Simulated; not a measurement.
Computed results, one entry a study.

**Convergence of a linear-scaling basis for random diamond-structure alloy of Si and Ge (64 atoms)**

The cell holds 64 atoms: 33 Si and 31 Ge. Cell: a = 11.082 Å, b = 11.082 Å, c = 11.082 Å, α = 90.0°, β = 90.0°, γ = 90.0°. It derives from Si (diamond-structure) and Ge, repeated 2×2×2. diamond-structure Si, 2 x 2 x 2 conventional cells, 31 of 64 Si sites given to Ge at random (x = 0.484), lattice by Vegard's rule (a = 5.541 A); minimised with a classical potential.

- method: Kohn-Sham DFT, PBE, PAW (set soft_2), plane waves (and 4 further levels or steps)
- program: unnamed code
- settings of one run: cutoff 420 eV, 1×1×1 k-mesh, Gaussian occupations, smearing width 0.025 eV, threads 4, repeats 1×1×1, PAW set soft 2
- cost: 12 runs, 59 min in all on 4 threads of Arm Neoverse N1, shared host (the runs of this entry)
- notes: One k-point samples the zone, so gaps and level spacings can miss the band edges. The host structure and its lattice constant were typed by rule, without a check against the phase diagram.
- free energy per atom: -2408.0795 eV/atom
- density: 3.878 g/cm³
- pressure: 2.899 GPa
- r.m.s. force component: 0.05693 eV/Å
- spacing of highest filled and lowest empty level: 0.4241 eV
- wall time of the 12 DFT runs: 59 min

Against plane waves at 750 eV, the forces differ by 0.11 meV/Å (0.19 %) with support functions medium, and by 0.015 meV/Å in the closest run (support functions high). At 64 atoms the fastest of the runs at a preset level, support functions low, takes 3.8 times the time of plane waves, in 11 SCF cycles against 8.

[Hosts, paths, dates, database ids (printed as entryN), source tags and the programs' standing remarks are cut or masked in the printed files.]
